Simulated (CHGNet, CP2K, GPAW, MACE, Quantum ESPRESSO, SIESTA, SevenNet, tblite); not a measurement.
# GPAW runs on generalised stacking fault on (111) (glide set) of a Ge-Si solid solution (72 atoms)

Aim: run generalised stacking fault on (111) (glide set) of a Ge-Si solid solution (72 atoms) in GPAW and see how near its forces come to a plane-wave reference.

Method: the method is named at each step, in GPAW 26.7.0.

## 1. Set-up

The cell holds 72 atoms: 51 Ge and 21 Si. Its edges and angles: a = 6.849 Å, b = 11.862 Å, c = 19.704 Å, α = 90.0°, β = 83.3°, γ = 90.0°. Diamond-structure Ge lattice (a = 5.5919 Å, the value set for the mixture), cell with z along [111], 1 x 3 x 2 periods; the third cell vector is tilted by 0.333 of 1/2[11-2] and lengthened by 0.2 Å, so the cell holds one fault (glide set); displaced by a Gaussian of 0.01 Å; 21 of 72 Ge sites given to Si at random (lattice constant by Vegard's rule between Ge and Si). Then every atom was moved at random, 0.05 Å r.m.s. a Cartesian component. The structure's axis is c.

The yardstick, on the same geometry:

```
method                 : Kohn-Sham DFT, PBE, SSSP efficiency 1.3.0 pseudopotentials, plane waves (Quantum ESPRESSO 7.5); sssp-pbe-1.3.0-efficiency, cutoffs 45/360 Ry, Γ point
r.m.s. force component : 0.9025 eV/Å
longest force          : 3.609 eV/Å
pressure               : 2.194 GPa
time                   : 7.6 min on 2 MPI ranks of Arm Neoverse V1, shared host
CPU time               : 15 min
```

## 2. PBE, LCAO dzp, h 0.2 Å

Method: Kohn-Sham DFT, PBE, PAW, atomic orbitals (dzp).

run.py

```python
import numpy as np
from ase.io import read
from gpaw import GPAW, FermiDirac

atoms = read("structure.xyz")
atoms.calc = GPAW(
    mode="lcao",
    basis="dzp",
    h=0.2,
    xc="PBE",
    kpts={"size": (1, 1, 1), "gamma": True},
    occupations=FermiDirac(0.05),
    maxiter=200,
    symmetry={"point_group": False},
    txt="gpaw.txt",
)
energy = atoms.get_potential_energy(force_consistent=True)
forces = atoms.get_forces()
print(f"energy {energy:.6f} eV")
print("forces (eV/A)")
for i, (a, f) in enumerate(zip(atoms, forces)):
    print(f"{i:4d} {a.symbol:2s} {f[0]:10.5f} {f[1]:10.5f} {f[2]:10.5f}")
print(f"Fermi level {atoms.calc.get_fermi_level():.4f} eV")
for k in range(len(atoms.calc.get_ibz_k_points())):
    for s in range(atoms.calc.get_number_of_spins()):
        e = atoms.calc.get_eigenvalues(kpt=k, spin=s)
        n = np.searchsorted(e, atoms.calc.get_fermi_level())
        print(f"k {k} spin {s} levels about the Fermi level:", np.round(e[max(n - 6, 0):n], 4).tolist(), "|", np.round(e[n:n + 6], 4).tolist())
```

structure.xyz

```xyz
72
Lattice="6.84865 0.00000 0.00000 0.00000 11.86221 0.00000 2.28286 0.00000 19.57091" Properties=species:S:1:pos:R:3 pbc="T T T"
Ge 3.38606 1.94861 0.45581
Ge 3.40994 1.96023 2.87986
Ge 5.68885 1.90021 3.57052
Si 5.72480 1.98811 6.15505
Si 6.88244 11.85841 0.43056
Ge 6.84652 11.74015 2.88984
Si 2.36319 0.07734 3.55975
Ge 2.26112 0.00641 6.07011
Ge 4.58583 11.85284 6.81342
Si 4.59966 0.04401 9.32573
Si 3.37787 5.96610 0.37791
Si 3.45918 5.95234 2.80412
Ge 5.72857 5.87618 3.70262
Ge 5.73003 5.96100 6.06424
Si 6.85808 3.96708 0.44602
Ge 6.88940 3.90255 2.71840
Ge 2.36267 3.96340 3.62101
Si 2.26484 3.96506 6.01453
Ge 4.52734 3.94466 6.84101
Si 4.54806 3.97740 9.32906
Ge 1.19547 1.96213 6.77878
Ge 1.13381 1.94149 9.28914
Si 3.35439 2.04350 10.12442
Si 3.49172 1.93152 12.51012
Ge 5.70827 1.98395 13.43171
Si 5.70710 1.91456 15.68980
Ge 6.83373 0.03523 10.04653
Ge 6.83160 11.83457 12.55004
Si 2.19489 0.08387 13.25420
Ge 2.29487 0.05089 15.78002
Ge 4.45026 0.07616 16.59535
Si 4.48792 11.74549 18.94738
Ge 3.48233 9.81432 0.34288
Si 3.51253 9.83389 2.82702
Ge 5.66801 9.86248 3.62023
Ge 5.75484 9.84860 6.04800
Ge 6.85198 8.00177 0.40199
Ge 6.85088 7.95598 2.83504
Ge 2.23530 7.99952 3.68168
Ge 2.35100 7.89940 6.11434
Ge 4.56763 7.93475 6.86822
Ge 4.59710 7.98920 9.43768
Ge 1.14397 5.97084 6.91499
Ge 7.88831 5.85851 9.30636
Ge 3.45134 5.87986 10.12070
Ge 3.40198 5.94463 12.41422
Ge 5.70829 5.93229 13.33738
Ge 5.68518 5.91901 15.69567
Si 6.81029 3.98416 10.09096
Si 6.84259 3.95391 12.55611
Ge 2.26056 3.90848 13.29060
Ge 2.27499 4.00694 15.75928
Ge 4.49121 3.93220 16.60944
Ge 4.54467 3.89294 18.94484
Ge 8.07296 1.92808 16.58811
Ge 8.01635 2.04754 18.85931
[... 12 atom lines left out ...]
Si 7.92122 5.84712 16.60416
Si 7.99637 5.97333 19.02038
Ge 7.88926 9.87541 16.54388
Si 7.97829 9.91277 18.92527
```

On the command line:

```bash
OMP_NUM_THREADS=1 python run.py > output.txt
```

The log of the run:

```text
energy -320.459496 eV
forces (eV/A)
   0 Ge    0.33762   -0.87075   -1.90993
   1 Ge    0.82437    0.82648   -0.75006
   2 Ge    0.29975    0.38979    1.58195
   3 Si    0.32944   -0.08253   -1.44522
   4 Si   -0.17441    0.01113   -1.60353
   5 Ge    1.47662    0.98752   -1.08589
   6 Si   -1.14787   -2.58484    0.98655
   7 Ge    1.02405   -0.45360   -1.56876
   8 Ge   -0.19386    0.20314    1.24147
   9 Si   -0.89007    0.38346   -0.74245
  10 Si    0.70391   -0.25154   -0.80948
  11 Si    0.05203    0.64673   -0.30318
  12 Ge   -0.40553    0.34889   -1.27200
  13 Ge    0.03787   -0.42484    0.48538
  14 Si    0.07492    0.66142   -3.03215
  15 Ge    0.25602   -0.06434    1.40960
  16 Ge   -0.87046    0.74886    0.15738
  17 Si    0.24271    0.34855    0.17058
  18 Ge   -0.24420    0.16787    0.73310
  19 Si    0.76526   -1.05123   -0.54839
  20 Ge   -1.06083    1.03519    0.90374
  21 Ge    0.34959    1.49140   -0.53804
  22 Si    1.04971   -0.49026    0.13429
  23 Si   -0.57166    0.31941   -0.22636
[...]
64 Ge    0.43269    1.78601   -0.32543
  65 Ge   -0.63890   -0.83802    0.98949
  66 Ge   -0.61031   -0.24966    1.44059
  67 Si   -0.36223   -0.85216    0.25881
  68 Si    0.08319    1.38283    0.43227
  69 Si   -0.59996   -0.36368    0.95182
  70 Ge    2.12176    0.24526    0.54684
  71 Si    0.20749    0.57642    1.45760
Fermi level 6.1505 eV
k 0 spin 0 levels about the Fermi level: [5.2829, 5.3242, 5.4235, 5.643, 5.9506, 6.0707] | [6.229, 6.4021, 6.4132, 6.4507, 6.5764, 6.7099]
```

gpaw.txt:

```text
Input parameters:
  mode=LCAO(),
  basis={'default': 'dzp'},
  h=0.2,
  kpts=MonkhorstPack(size=(1, 1, 1), gamma=True),
  maxiter=200,
  occupations=Occupations(name='fermi-dirac', width=0.05, fixmagmom=False),
  symmetry=Symmetry(point_group=False),
  xc=XC(name='PBE')
Unit cell  # Å
| periodic |        x |         y |         z |   lengths |    angles |
|----------|----------|-----------|-----------|-----------|-----------|
|      yes | 6.848650 |  0.000000 |  0.000000 |  6.848650 | 90.000000 |
|      yes | 0.000000 | 11.862210 |  0.000000 | 11.862210 | 83.346767 |
|      yes | 2.282860 |  0.000000 | 19.570910 | 19.703603 | 90.000000 |
Number of symmetries: 1
Symmetry operations  # r_c * U_cc + t_c -> r_c
|   | kind |            matrix            |
|---|------|------------------------------|
| 0 |  E   |  1, 0, 0,  0, 1, 0,  0, 0, 1 |
BZ-sampling:
  Number of BZ points: 1
  Number of IBZ points: 1
  Monkhorst-Pack size: [1, 1, 1]
  Monkhorst-Pack shift: [0, 0, 0]
[... lines left out ...]
  Fermi-Dirac:
[... lines left out ...]
xc functional:
  name: PBE with 2 nearest neighbor stencil
interpolation: tri-quintic # 5. degree polynomial
convergence criteria:
- Maximum [total energy] change in last 3 cyles: 0.0005 eV / valence electron
- Maximum integral of absolute [dens]ity change: 0.0001 electrons / valence electron
- Maximum integral of absolute [eigenst]ate change: 4e-08 eV^2 / valence electron
maximum number of iterations: 200
SCF iterations
|iter     |      energy | eigst |  dens |
|---------|-------------|-------|-------|
|iter:   1| -320.629471 |      c|       |
|iter:   2| -320.526684 |      c| -0.95 |
|iter:   3| -376.103893 |      c| -0.98 |
|iter:   4| -618.026740 |      c| -0.73 |
[...]
|iter:  10| -320.534097 |      c| -1.86 |
|iter:  11| -320.431373 |      c| -2.03 |
|iter:  12| -320.416359c|      c| -2.37 |
|iter:  13| -320.405043c|      c| -2.49 |
|iter:  14| -320.402072c|      c| -2.80 |
|iter:  15| -320.417525c|      c| -3.12 |
|iter:  16| -320.404516c|      c| -2.88 |
|iter:  17| -320.405387c|      c| -3.77 |
|iter:  18| -320.404892c|      c| -3.85 |
|iter:  19| -320.404768c|      c| -4.32c|
Converged in 19 steps
Energy contributions relative to reference atoms: (reference = -3077592.759732)
Energy contributions:
  Kinetic:         990.096923
  Coulomb:        -876.822936
  Zero:              0.605143
  External:          0.000000
  Xc:             -434.229169
  Entropy:          -0.109457
  Spinorbit:         0.000000
  ----------------------------
  Free energy:    -320.459496
  Extrapolated:   -320.404768
dipole moment: (43.013230, -61.763035, -65.219453)  # |e|*Ang
Fermi level: 6.151
Eigenvalues  # (at kpt = [0.000, 0.000, 0.000])
| band index |      eig [eV] | occ [0-2] |
|------------|---------------|-----------|
|          0 |        -7.006 |     2.000 |
|        ... |               |           |
|        136 |         4.823 |     2.000 |
|        137 |         5.129 |     2.000 |
[...]
|        151 |         6.809 |     0.000 |
|        ... |               |           |
|        176 |         8.515 |     0.000 |
Gap: 0.158 eV
Transition (v -> c):
  (s=0, k=0, n=143, [0.00, 0.00, 0.00]) -> (s=0, k=0, n=144, [0.00, 0.00, 0.00])
No difference between direct/indirect transitions
```

Hardware: 1 thread of Arm Neoverse V1, shared host.

Banners, paths, timers and routine set-up lines are dropped from the logs unmarked, and long logs keep their key lines alone; longer cuts are marked.

Numbers from this run, and their distance from the reference:

```
r.m.s. force component                  : 0.9728 eV/Å
r.m.s. difference of force components   : 75.6 meV/Å
longest difference of force vectors     : 266.4 meV/Å
force difference over r.m.s. force      : 8.377 %
slope of forces against the reference's : 1.077
correlation of force components         : 0.9996
```

Length of the force difference by element (eV/Å):

```csv
element,atoms,mean,most
Ge,51,0.12,0.27
Si,21,0.12,0.23
```

Local excerpt of 9 atoms (numbers count through the whole input) about Ge22, picked at random; x, y, z are measured from there.

```csv
atom,x,y,z,distance (Å),bonds,Fx,Fy,Fz (eV/Å)
Ge22,0.00,0.00,0.00,0.00,4,0.35,1.49,-0.54
Ge27,-1.15,-1.91,0.76,2.35,4,-0.87,-0.09,1.27
Si23,2.22,0.10,0.84,2.37,4,1.05,-0.49,0.13
Si49,-1.17,2.04,0.80,2.49,4,-1.10,-1.69,0.94
Ge21,0.06,0.02,-2.51,2.51,4,-1.06,1.04,0.90
Si4,-2.26,0.05,-3.13,3.86,4,0.33,-0.08,-1.45
Ge58,-0.08,-3.86,-0.03,3.86,4,0.71,-0.81,-0.34
Si10,-3.38,-1.90,0.04,3.88,4,-0.89,0.38,-0.74
Ge44,-0.09,3.92,0.02,3.92,4,1.39,0.97,0.22
```

Atoms are counted from 1 here, from 0 in the log.

Forces lie 8.4 % from the reference's.

## 3. PBE, LCAO sz(dzp), h 0.2 Å

Method: Kohn-Sham DFT, PBE, PAW, atomic orbitals (sz(dzp)).

Edit run.py of step 2 so:

```diff
@@ -7,3 +7,3 @@
     mode="lcao",
-    basis="dzp",
+    basis="sz(dzp)",
     h=0.2,
```

structure.xyz is that of step 2.

The log of the run:

```text
energy -293.524521 eV
forces (eV/A)
   0 Ge    0.64055   -0.82369   -2.04781
   1 Ge    1.17453    1.29153   -0.97022
   2 Ge    0.36307    0.47403    1.65940
   3 Si    0.42212   -0.02831   -1.78219
   4 Si   -0.47802    0.27895   -1.34005
   5 Ge    1.50265    1.07020   -1.07177
[...]
69 Si   -0.63151   -0.25082    1.06299
  70 Ge    2.46590    0.31099    0.27938
  71 Si    0.08636    0.50169    1.38286
Fermi level 6.0270 eV
k 0 spin 0 levels about the Fermi level: [5.09, 5.1291, 5.2567, 5.5016, 5.8167, 5.9606] | [6.1068, 6.1691, 6.3825, 6.5096, 6.7177, 6.8341]
```

gpaw.txt:

```text
Input parameters:
  mode=LCAO(),
  basis={'default': 'sz(dzp)'},
  h=0.2,
  kpts=MonkhorstPack(size=(1, 1, 1), gamma=True),
  maxiter=200,
  occupations=Occupations(name='fermi-dirac', width=0.05, fixmagmom=False),
[... lines left out ...]
  Fermi-Dirac:
[... lines left out ...]
convergence criteria:
- Maximum [total energy] change in last 3 cyles: 0.0005 eV / valence electron
[... lines left out ...]
Converged in 16 steps
[... lines left out ...]
  Free energy:    -293.524521
[... lines left out ...]
Fermi level: 6.027
[... lines left out ...]
|        ... |               |           |
|        176 |         9.005 |     0.000 |
Gap: 0.146 eV
Transition (v -> c):
  (s=0, k=0, n=143, [0.00, 0.00, 0.00]) -> (s=0, k=0, n=144, [0.00, 0.00, 0.00])
No difference between direct/indirect transitions
```

Against the reference:

```
r.m.s. force component                  : 1.11 eV/Å
r.m.s. difference of force components   : 270.7 meV/Å
longest difference of force vectors     : 850.8 meV/Å
force difference over r.m.s. force      : 29.99 %
slope of forces against the reference's : 1.211
correlation of force components         : 0.9849
```

This is a coarse setting, run to see what it loses.

Against the first run (8.4 %), the force difference from the reference is 30 %, with 288 basis functions against 936: the smaller basis costs accuracy.

## 4. PBE, LCAO dzp, h 0.2 Å, other mixer settings

Method: Kohn-Sham DFT, PBE, PAW, atomic orbitals (dzp).

Edit run.py of step 3 so:

```diff
@@ -2,3 +2,3 @@
 from ase.io import read
-from gpaw import GPAW, FermiDirac
+from gpaw import GPAW, FermiDirac, Mixer
 
@@ -7,3 +7,3 @@
     mode="lcao",
-    basis="sz(dzp)",
+    basis="dzp",
     h=0.2,
@@ -12,2 +12,3 @@
     occupations=FermiDirac(0.05),
+    mixer=Mixer(0.03, 7, 100),
     maxiter=200,
```

structure.xyz is that of step 3.

The log of the run:

```text
energy -320.459494 eV
forces (eV/A)
   0 Ge    0.33059   -0.87032   -1.90364
   1 Ge    0.81907    0.82499   -0.74442
   2 Ge    0.30116    0.38782    1.58412
   3 Si    0.32558   -0.08011   -1.43831
   4 Si   -0.17909    0.01116   -1.59761
   5 Ge    1.47413    0.98450   -1.08322
   6 Si   -1.14437   -2.58254    0.98475
   7 Ge    1.02249   -0.45245   -1.56667
   8 Ge   -0.19240    0.20384    1.24027
   9 Si   -0.89201    0.38733   -0.74156
  10 Si    0.69769   -0.25075   -0.80715
  11 Si    0.04916    0.64908   -0.30082
[...]
67 Si   -0.35715   -0.85054    0.25438
  68 Si    0.08392    1.37995    0.43310
  69 Si   -0.59447   -0.36015    0.95080
  70 Ge    2.12313    0.24246    0.54708
  71 Si    0.21353    0.57512    1.45434
Fermi level 6.1505 eV
k 0 spin 0 levels about the Fermi level: [5.2832, 5.3238, 5.4231, 5.6429, 5.9503, 6.0706] | [6.2292, 6.4018, 6.4132, 6.4507, 6.5761, 6.7102]
```

gpaw.txt:

```text
Input parameters:
  mode=LCAO(),
  basis={'default': 'dzp'},
  h=0.2,
  kpts=MonkhorstPack(size=(1, 1, 1), gamma=True),
  maxiter=200,
  mixer=Pulay(name='pulay', nmaxold=7, beta=0.03, weight=100, sigma=0.015, g_ss=None),
  occupations=Occupations(name='fermi-dirac', width=0.05, fixmagmom=False),
[... lines left out ...]
  Fermi-Dirac:
[... lines left out ...]
convergence criteria:
- Maximum [total energy] change in last 3 cyles: 0.0005 eV / valence electron
[... lines left out ...]
Converged in 22 steps
[... lines left out ...]
  Free energy:    -320.459494
[... lines left out ...]
Fermi level: 6.151
[... lines left out ...]
|          0 |        -7.006 |     2.000 |
|        ... |               |           |
|        136 |         4.823 |     2.000 |
|        137 |         5.129 |     2.000 |
[...]
|        151 |         6.809 |     0.000 |
|        ... |               |           |
|        176 |         8.515 |     0.000 |
Gap: 0.159 eV
Transition (v -> c):
  (s=0, k=0, n=143, [0.00, 0.00, 0.00]) -> (s=0, k=0, n=144, [0.00, 0.00, 0.00])
No difference between direct/indirect transitions
```

Hardware: 1 thread.

Numbers from this run, and their distance from the reference:

- r.m.s. force component: 0.9716 eV/Å
- r.m.s. difference of force components: 75.1 meV/Å
- longest difference of force vectors: 261.1 meV/Å
- force difference over r.m.s. force: 8.321 %
- slope of forces against the reference's: 1.076
- correlation of force components: 0.9995
- energy less the same-level run's: 0 meV/atom
- r.m.s. force difference from the same-level run: 3.005 meV/Å

Against the first run (8.4 %), the force difference from the reference is 8.3 %: another solver or mixer reaches the same state.

(Part 1 of 2 ends here.)

[Also dropped from logs without a mark: logging warnings of Python, and SIESTA's first energy breakdown and zero terms.]

[Logs are printed without paths, hosts, clocks, repeated set-up lines and the standing remarks that a program may print on its own settings, such as how far it seeks lower states.]

[Hosts, paths, dates, database ids (printed as entryN), source tags and the programs' standing remarks are cut or masked in the printed files.]
